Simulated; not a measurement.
# Metal on semiconductor: SiC/GaN/TiC, part 4 of 5

Wanted: barrier heights, local density of states and T(E) for SiC/GaN/TiC. The semiconductor is SiC zinc blende(111), undoped, with its far face capped by hydrogen, and the metal is TiC rock salt(111), with GaN wurtzite(0001) between them (whole bilayers). After relaxation the nearest pair at the metal is C–Ga at 2.41 Å, at a slant. The common net has a side of 3.097 Å, which strains the semiconductor by +0.0 %, the layer between by -3.8 % and the metal by +1.1 %, against typed lattice constants near PBE's. The first steps treat the bulk crystals alone.

PBE DFT, plane waves, PAW files (the session's first sound run).

So far, channels of the lower lead: step 5 (the contact's transmission, atomic planes in the barrier 4 …) 0.00926.

### Step 6. T(E) from the semiconductor into the metal, atomic planes in the barrier 8, gap between the electrodes 12.33 Å

Level of this step: PBE DFT, plane waves, PAW files; ballistic transmission by layer matching between semi-infinite leads.

System of this step: SiC/GaN/TiC. The cell holds 37 atoms: 14 C, 7 Si, 4 N, 4 Ga, 7 Ti and 1 H. Cell: a = 3.097 Å, b = 3.097 Å, c = 59.269 Å, α = 90.0°, β = 90.0°, γ = 120.0°. Regions: left electrode, 14 atoms (7 C and 7 Si); barrier, 8 atoms (4 N and 4 Ga); right electrode, 14 atoms (7 C and 7 Ti). Vacuum lies along c.

A thicker layer between them.

Contents of input.yaml:

```yaml
crystal:
  lattice:
    - [3.097, 0.0, 0.0]
    - [-1.5485, 2.6820806755, 0.0]
    - [0.0, 0.0, 59.268755358]
  atoms:
    - { symbol: C, position: [0.66666667, 0.33333333, 0.1366655998] }
    - { symbol: Si, position: [0.0, 0.0, 0.1473307358] }
    - { symbol: C, position: [0.0, 0.0, 0.1793301102] }
    - { symbol: Si, position: [0.33333333, 0.66666667, 0.1899952462] }
    - { symbol: C, position: [0.33333333, 0.66666667, 0.2219946206] }
    - { symbol: Si, position: [0.66666667, 0.33333333, 0.2326597566] }
    - { symbol: C, position: [0.66666667, 0.33333333, 0.2646591311] }
    - { symbol: Si, position: [0.0, 0.0, 0.275324267] }
    - { symbol: C, position: [0.0, 0.0, 0.3073236415] }
    - { symbol: Si, position: [0.33333333, 0.66666667, 0.3179887774] }
    - { symbol: C, position: [0.33333333, 0.66666667, 0.3499881519] }
    - { symbol: Si, position: [0.66666667, 0.33333333, 0.3606532879] }
    - { symbol: C, position: [0.66666667, 0.33333333, 0.3928812974] }
    - { symbol: Si, position: [0.0, 0.0, 0.4029502989] }
    - { symbol: "N", position: [0.0, 0.0, 0.4330901954] }
    - { symbol: Ga, position: [0.33333333, 0.66666667, 0.4462749952] }
    - { symbol: "N", position: [0.33333333, 0.66666667, 0.4783345685] }
    - { symbol: Ga, position: [0.0, 0.0, 0.4914225157] }
    - { symbol: "N", position: [0.0, 0.0, 0.5235222603] }
    - { symbol: Ga, position: [0.33333333, 0.66666667, 0.5365978382] }
    - { symbol: "N", position: [0.33333333, 0.66666667, 0.5687881597] }
    - { symbol: Ga, position: [0.0, 0.0, 0.5837183393] }
    - { symbol: C, position: [0.33333333, 0.66666667, 0.6109873431] }
    - { symbol: Ti, position: [0.66666667, 0.33333333, 0.6289104902] }
    - { symbol: C, position: [0.0, 0.0, 0.6511900337] }
    - { symbol: Ti, position: [0.33333333, 0.66666667, 0.6721631148] }
    - { symbol: C, position: [0.66666667, 0.33333333, 0.693136196] }
    - { symbol: Ti, position: [0.0, 0.0, 0.7141092771] }
    - { symbol: C, position: [0.33333333, 0.66666667, 0.7350823582] }
    - { symbol: Ti, position: [0.66666667, 0.33333333, 0.7560554393] }
    - { symbol: C, position: [0.0, 0.0, 0.7770285205] }
    - { symbol: Ti, position: [0.33333333, 0.66666667, 0.7980016016] }
    - { symbol: C, position: [0.66666667, 0.33333333, 0.8189746827] }
    - { symbol: Ti, position: [0.0, 0.0, 0.8399477639] }
    - { symbol: C, position: [0.33333333, 0.66666667, 0.860920845] }
    - { symbol: Ti, position: [0.66666667, 0.33333333, 0.8818939261] }
    - { symbol: H, position: [0.66666667, 0.33333333, 0.1181060739] }
kpoints:
  mp_grid: { grid: [12, 12, 1] }
scf:
  occupations: { method: fermi_dirac, width: 0.1 }
  max_iter: 150
hamiltonian:
  xc: pbe
efield:
  axis: 3
  dipole_correction: true
output:
  transmission:
    kmesh: [18, 18]
    e_range: [-2.5, 2.5]
    de: 0.05
    leads: [[5, 7], [29, 31]]
  dos: { projected: true, e_range: [-6, 5], de: 0.05 }
  write_potential: true
  write_density: true
  volumetric_format: npy
```

Launch:

```sh
> dft run input.yaml --threads 8 --pin off --max-ram 16384MiB --backend cpu --events-out ev --progress --plain --runs-dir out
```

Numbers of over 12 decimals in the logs are rounded to 6 here.

Output:

```text
[...]
Crystal: 37 atoms, lattice volume = 492.310 Å³
Basis set: ecut = 420 eV, 9559 PW (Γ)
Bands: 158, of which v1, the nominal top of the filled ones, is band 121 counted from 1 (120 counted from 0)
Symmetry: 6 space group operations
[...]
k-points: 19 of 144 (time reversal used)
[...]
SCF iter   1: F=—  HF=-42158.911724 eV  |F-HF|=—  |Δ(HF+E_count)|=         —  Δρ=1.29e-2  dr2=6.62e1  ethr=1.77e-3  p=-0.030 e·Å  D=-1.10e-2 V/Å  ΔV_dip=0.65 eV  dr2_dipole=4.65e1  V_vac-E_F(+/−)=4.30/3.65 eV  ⟨swp⟩=7.7  Hψ=14668  notcnv=0  defer=138
[...]
SCF iter  23: F=-42158.508245 eV  HF=-42158.508245 eV  |F-HF|=1.14e-8  |Δ(HF+E_count)|=   1.14e-8  Δρ=9.71e-7  dr2=1.51e-8  ethr=4.15e-11  p=-0.082 e·Å  D=-3.02e-2 V/Å  ΔV_dip=1.79 eV  dr2_dipole=6.27e-10  V_vac-E_F(+/−)=4.50/2.74 eV  ⟨swp⟩=16.2  Hψ=10091  notcnv=0
[...]
SCF 1 converged in 23 iterations: F = -42158.508245 eV  dr2 = 1.51e-8
[...]
transmission: 194 of 1813 steps passed
transmission: 364 of 1813 steps passed
[...]
transmission: 1813 of 1813 steps passed
[...]
SCF converged after 23 iterations
Free energy (F): -42158.508245 eV
[...]
Internal energy: -42158.215659 eV  (E = F + TS)
E sigma→0 (E₀):  -42158.361952 eV
Entropy (-TS):   -0.292586 eV (-7.908 meV/atom)
Fermi energy:    8.889799 eV
Dipole field:    D = -0.030203 V/Å  (p = -0.082173 e·Å, saw-weighted, corrected)
Work function:   Φ+ = 4.4977 eV (in doubt: plateau slope 1.9e-1 eV/Å)   Φ− = 2.7372 eV
[...]
--- Band table (eV; the first three rows and the last of 19) ---
  k-point 0: bands = [... 117 lower, 8.8329, 9.3019, 9.5194, 9.5194, 9.6421, 9.9609, 9.9609, 10.0795, ... 33 higher]
  k-point 1: bands = [... 117 lower, 8.7221, 8.8898, 9.3022, 9.3651, 9.5156, 9.7365, 9.8540, 9.9824, ... 33 higher]
  k-point 2: bands = [... 117 lower, 8.3681, 8.5974, 8.8823, 8.8894, 9.2429, 9.6132, 9.9153, 9.9917, ... 33 higher]
  k-point 18: bands = [... 117 lower, 6.7768, 7.6180, 8.7402, 8.8293, 9.2110, 10.7151, 10.9159, 11.1352, ... 33 higher]
--- Transmission ---
  basis      : 73 plane waves across, 49 finite elements along
  points     : 37, standing for a mesh of 18 x 18
[...]
channels       : 2.777778e-2 a spin
[...]
slowest decay  : 0.0597 /Å at (0.4444, 0.0556)
[...]
channels       : 3.611111e-1 a spin
[...]
slowest decay  : 0.0186 /Å at (0.1667, 0.0000)
  junction   : crystal 0 to crystal 1, 16.95 to 44.72 Å
    transmission   : 0.000000e0 a spin
[...]
```

Wall time 2.1 min (8 threads of Arm Neoverse V1, shared host); peak memory 4 GiB; 16 min of CPU time.

Numbers from this step:

```yaml
free_energy: -42158.5082 eV
fermi_energy: 8.890 eV
channels_of_the_lower_lead: 0.02778
potential_step_in_the_lower_lead: 133.1 meV
potential_step_in_the_upper_lead: 9.2 meV
```

One spin. Transmission, zone mean against energy, zero at the Fermi level:

```
energy (eV)  transmission, zone mean
     -2.400                   0.0313
     -2.200                   0.0146
     -2.000                  0.00561
     -1.800                  0.00367
     -1.600                   1.9e-4
     -1.400                        0
     -1.200                        0
     -1.000                        0
     -0.800                        0
     -0.600                        0
     -0.400                        0
     -0.200                        0
      0.000                        0
      0.200                   1.5e-4
      0.400                   4.1e-4
      0.600                   4.3e-4
      0.800                   6.0e-4
      1.000                  0.00102
      1.200                  0.00135
      1.400                  0.00177
      1.600                  0.00309
      1.800                  0.00500
      2.000                  0.00784
      2.200                   0.0158
      2.400                   0.0526
```

One spin. The open channels, zone mean by energy, zero at the Fermi level:

```
energy (eV)  lower lead  upper lead
     -2.400       0.769        1.95
     -2.200       0.583        2.10
     -2.000       0.435        1.90
     -1.800       0.287        1.81
     -1.600      0.0648        1.56
     -1.400           0        1.33
     -1.200           0        1.22
     -1.000           0        1.04
     -0.800           0       0.889
     -0.600           0       0.685
     -0.400           0       0.537
     -0.200           0       0.352
      0.000      0.0278       0.361
      0.200      0.0648       0.389
      0.400       0.120       0.593
      0.600       0.176       0.630
      0.800       0.213       0.864
      1.000       0.306       0.948
      1.200       0.343        1.08
      1.400       0.361        1.10
      1.600       0.509        1.19
      1.800       0.565        1.34
      2.000       0.602        1.38
      2.200       0.639        1.56
      2.400       0.843        1.56
```

Projected DOS an atom over height of the atomic layer and energy from the Fermi level. Layers: H C Si C Si C Si C Si C Si C Si C Si N Ga N Ga N Ga N Ga C Ti C Ti C Ti C Ti C Ti C Ti C Ti; projections on atoms miss part of the total, and the computed bands can run out at the top of the range; a column is the mean of 3 neighbouring layers, the last of those left over.

Values in states/eV, 22 rows by 13 columns, each cell a mean:
```
0.14 0.12 0.12 0.10 0.12 0.20 0.28 0.10 0.18 0.21 0.28 0.24 0.32
0.24 0.26 0.34 0.29 0.35 0.28 0.32 0.32 0.61 0.34 0.43 0.40 0.74
0.26 0.27 0.29 0.26 0.35 0.25 0.31 0.28 2.09 1.45 2.17 1.27 0.70
0.23 0.30 0.43 0.30 0.29 0.29 0.25 0.31 1.44 0.73 1.08 0.81 0.64
0.17 0.15 0.16 0.21 0.38 0.49 0.25 0.14 1.58 0.98 1.73 1.08 1.93
0.13 0.14 0.18 0.14 0.17 0.27 0.08 0.10 0.79 0.54 0.91 0.69 1.93
0.05 0.10 0.10 0.14 0.20 0.19 0.05 0.10 0.58 0.44 0.74 0.40 2.63
0.03 0.08 0.09 0.09 0.12 0.08 0.03 0.07 0.34 0.31 0.49 0.23 1.66
0.01 0.04 0.06 0.06 0.10 0.03 0.01 0.07 0.17 0.22 0.29 0.19 0.90
0.00 0.01 0.02 0.04 0.06 0.01 0.02 0.21 0.26 0.17 0.15 0.22 2.43
0.00 0.00 0.00 0.01 0.01 0.00 0.04 0.52 0.41 0.19 0.18 0.28 2.49
0.00 0.00 0.00 0.00 0.00 0.00 0.03 0.54 0.34 0.22 0.23 0.16 0.22
0.02 0.01 0.00 0.00 0.00 0.00 0.05 0.56 0.48 0.47 0.43 0.32 0.34
0.13 0.13 0.07 0.05 0.00 0.03 0.20 0.42 0.71 0.69 0.75 0.57 0.56
0.21 0.38 0.26 0.27 0.04 0.08 0.32 0.56 1.12 1.23 1.18 1.14 0.76
0.30 0.62 0.41 0.48 0.16 0.29 0.42 0.47 0.88 1.18 1.14 1.30 0.77
0.35 0.63 0.42 0.65 0.32 0.44 0.51 0.62 0.57 0.56 0.49 0.62 0.35
0.32 0.63 0.47 0.63 0.43 0.66 0.60 0.56 0.52 0.66 0.49 0.74 0.36
0.33 0.64 0.49 0.58 0.45 0.75 0.48 0.35 0.36 0.51 0.47 0.57 0.34
0.31 0.60 0.47 0.59 0.46 0.65 0.32 0.24 0.18 0.26 0.24 0.31 0.16
0.32 0.42 0.34 0.50 0.43 0.63 0.27 0.20 0.08 0.11 0.13 0.13 0.06
0.37 0.34 0.34 0.43 0.42 0.56 0.25 0.27 0.05 0.03 0.02 0.02 0.01
```
Columns: height of the atomic layer (Å) from 7.94 to 52.3 (not evenly spaced); rows upwards: energy from the Fermi level (eV) from -6 to 5.

The semiconductor's channels close between -1.55 and -0.15 eV. In the worse lead the potential repeats within 133 meV, which the program flags as too much for a lead, so a field runs through the lead, as a polar stacking gives, or the lead is short. At one or more of this run's solves the program warned of density in the dipole ramp over its bound, where dipole, forces and levels can be off.

### Step 7. T(E) from the semiconductor into the metal, atomic planes in the barrier 12, gap between the electrodes 17.69 Å

System of this step: SiC/GaN/TiC. The cell holds 41 atoms: 14 C, 7 Si, 6 N, 6 Ga, 7 Ti and 1 H. Its edges and angles: a = 3.097 Å, b = 3.097 Å, c = 64.630 Å, α = 90.0°, β = 90.0°, γ = 120.0°. Regions: left electrode, 14 atoms (7 C and 7 Si); barrier, 12 atoms (6 N and 6 Ga); right electrode, 14 atoms (7 C and 7 Ti). Vacuum lies along c.

A thicker layer between them.

Contents of input.yaml:

```yaml
crystal:
  lattice:
    - [3.097, 0.0, 0.0]
    - [-1.5485, 2.6820806755, 0.0]
    - [0.0, 0.0, 64.629827131]
  atoms:
    - { symbol: C, position: [0.66666667, 0.33333333, 0.1253291299] }
    - { symbol: Si, position: [0.0, 0.0, 0.1351095883] }
    - { symbol: C, position: [0.0, 0.0, 0.164454601] }
    - { symbol: Si, position: [0.33333333, 0.66666667, 0.1742350593] }
    - { symbol: C, position: [0.33333333, 0.66666667, 0.203580072] }
    - { symbol: Si, position: [0.66666667, 0.33333333, 0.2133605304] }
    - { symbol: C, position: [0.66666667, 0.33333333, 0.2427055431] }
    - { symbol: Si, position: [0.0, 0.0, 0.2524860014] }
    - { symbol: C, position: [0.0, 0.0, 0.2818310141] }
    - { symbol: Si, position: [0.33333333, 0.66666667, 0.2916114725] }
    - { symbol: C, position: [0.33333333, 0.66666667, 0.3209564852] }
    - { symbol: Si, position: [0.66666667, 0.33333333, 0.3307369436] }
    - { symbol: C, position: [0.66666667, 0.33333333, 0.360291626] }
    - { symbol: Si, position: [0.0, 0.0, 0.3695253994] }
    - { symbol: "N", position: [0.0, 0.0, 0.3971651787] }
    - { symbol: Ga, position: [0.33333333, 0.66666667, 0.4092562937] }
    - { symbol: "N", position: [0.33333333, 0.66666667, 0.4386565116] }
    - { symbol: Ga, position: [0.0, 0.0, 0.450658808] }
    - { symbol: "N", position: [0.0, 0.0, 0.4800958652] }
    - { symbol: Ga, position: [0.33333333, 0.66666667, 0.4920868183] }
    - { symbol: "N", position: [0.33333333, 0.66666667, 0.5216069389] }
    - { symbol: Ga, position: [0.0, 0.0, 0.5336092353] }
    - { symbol: "N", position: [0.0, 0.0, 0.5630462924] }
    - { symbol: Ga, position: [0.33333333, 0.66666667, 0.5750372455] }
    - { symbol: "N", position: [0.33333333, 0.66666667, 0.6045573661] }
    - { symbol: Ga, position: [0.0, 0.0, 0.6182490809] }
    - { symbol: C, position: [0.33333333, 0.66666667, 0.6432561092] }
    - { symbol: Ti, position: [0.66666667, 0.33333333, 0.6596925235] }
    - { symbol: C, position: [0.0, 0.0, 0.6801239694] }
    - { symbol: Ti, position: [0.33333333, 0.66666667, 0.6993573245] }
    - { symbol: C, position: [0.66666667, 0.33333333, 0.7185906796] }
    - { symbol: Ti, position: [0.0, 0.0, 0.7378240347] }
    - { symbol: C, position: [0.33333333, 0.66666667, 0.7570573898] }
    - { symbol: Ti, position: [0.66666667, 0.33333333, 0.7762907449] }
    - { symbol: C, position: [0.0, 0.0, 0.7955241] }
    - { symbol: Ti, position: [0.33333333, 0.66666667, 0.814757455] }
    - { symbol: C, position: [0.66666667, 0.33333333, 0.8339908101] }
    - { symbol: Ti, position: [0.0, 0.0, 0.8532241652] }
    - { symbol: C, position: [0.33333333, 0.66666667, 0.8724575203] }
    - { symbol: Ti, position: [0.66666667, 0.33333333, 0.8916908754] }
    - { symbol: H, position: [0.66666667, 0.33333333, 0.1083091246] }
kpoints:
  mp_grid: { grid: [12, 12, 1] }
scf:
  occupations: { method: fermi_dirac, width: 0.1 }
  max_iter: 150
hamiltonian:
  xc: pbe
efield:
  axis: 3
  dipole_correction: true
output:
  transmission:
    kmesh: [18, 18]
    e_range: [-2.5, 2.5]
    de: 0.05
    leads: [[5, 7], [33, 35]]
  dos: { projected: true, e_range: [-6, 5], de: 0.05 }
  write_potential: true
  write_density: true
  volumetric_format: npy
```

Output:

```text
[...]
Crystal: 41 atoms, lattice volume = 536.841 Å³
Basis set: ecut = 420 eV, 10463 PW (Γ)
Bands: 180, of which v1, the nominal top of the filled ones, is band 139 counted from 1 (138 counted from 0)
Symmetry: 6 space group operations
[...]
k-points: 19 of 144 (time reversal used)
[...]
points     : 37, standing for a mesh of 18 x 18
[...]
channels       : 2.777778e-2 a spin
[...]
slowest decay  : 0.0606 /Å at (0.4444, 0.0556)
[...]
channels       : 3.611111e-1 a spin
[...]
slowest decay  : 0.0184 /Å at (0.1667, 0.0000)
  junction   : crystal 0 to crystal 1, 16.95 to 50.08 Å
    transmission   : 0.000000e0 a spin
[...]
[key lines of the parts left out:]
SCF converged after 18 iterations
Free energy (F): -50494.063239 eV
Fermi energy:    9.162578 eV
Dipole field:    D = -0.027573 V/Å  (p = -0.081802 e·Å, saw-weighted, corrected)
Work function:   Φ+ = 4.4569 eV (in doubt: plateau slope 4.0e-1 eV/Å)   Φ− = 2.7400 eV
```

It took 2.4 min on 8 threads; peak memory 4.8 GiB; 18 min of CPU time.

One spin. The transmission, zone mean by energy, zero at the Fermi level:

```
energy (eV)  transmission, zone mean
     -2.400                  0.00517
     -2.200                  0.00278
     -2.000                  0.00133
     -1.800                   3.6e-4
     -1.600                   6.3e-5
     -1.400                        0
     -1.200                        0
     -1.000                        0
     -0.800                        0
     -0.600                        0
     -0.400                        0
     -0.200                        0
      0.000                        0
      0.200                   5.0e-5
      0.400                   5.2e-5
      0.600                   6.5e-5
      0.800                   9.1e-5
      1.000                   1.5e-4
      1.200                   2.6e-4
      1.400                   4.9e-4
      1.600                  0.00113
      1.800                  0.00324
      2.000                   0.0123
      2.050                   0.0305
      2.200                  0.00622
      2.350                   0.0223
      2.400                   0.0110
```

The semiconductor's channels close between -1.55 and -0.15 eV. In the worse lead the potential repeats within 137 meV, which the program flags as too much for a lead, so a field runs through the lead, as a polar stacking gives, or the lead is short. At one or more of this run's solves the program warned of density in the dipole ramp over its bound, where dipole, forces and levels can be off.

### Step 8. Side by side

Times are for 8 threads of Arm Neoverse V1, shared host. The runs compared:

```
no.  gap between the electrodes (Å)  potential step in the lower lead (meV)     time  memory (GiB)
  1                            6.97                                    70.8  1.8 min           3.2
  2                           12.33                                   133.1  2.1 min           4.0
  3                           17.69                                   136.8  2.4 min           4.8
```

The runs together. Transmission, zone mean against energy, zero at the Fermi level:

```
energy (eV)    6.97    12.33    17.69
     -2.400   0.194   0.0313  0.00517
     -2.200   0.144   0.0146  0.00278
     -2.000  0.0793  0.00561  0.00133
     -1.800  0.0350  0.00367   3.6e-4
     -1.600  0.0110   1.9e-4   6.3e-5
     -1.400       0        0        0
     -1.200       0        0        0
     -1.000       0        0        0
     -0.800       0        0        0
     -0.600       0        0        0
     -0.400       0        0        0
     -0.200       0        0        0
      0.000       0        0        0
      0.200  0.0283   1.5e-4   5.0e-5
      0.400  0.0367   4.1e-4   5.2e-5
      0.600  0.0315   4.3e-4   6.5e-5
      0.800  0.0362   6.0e-4   9.1e-5
      1.000  0.0607  0.00102   1.5e-4
      1.200  0.0607  0.00135   2.6e-4
      1.400  0.0720  0.00177   4.9e-4
      1.600   0.103  0.00309  0.00113
      1.800   0.118  0.00500  0.00324
      2.000   0.134  0.00784   0.0123
      2.050   0.135  0.00920   0.0305
      2.200   0.142   0.0158  0.00622
      2.350   0.167   0.0409   0.0223
      2.400   0.171   0.0526   0.0110
```

[end of part 4 of 5]

[Logs are printed without paths, hosts, clocks, repeated set-up lines and the standing remarks that a program may print on its own settings, such as how far it seeks lower states.]

[Hosts, paths, dates, database ids (printed as entryN), source tags and the programs' standing remarks are cut or masked in the printed files.]
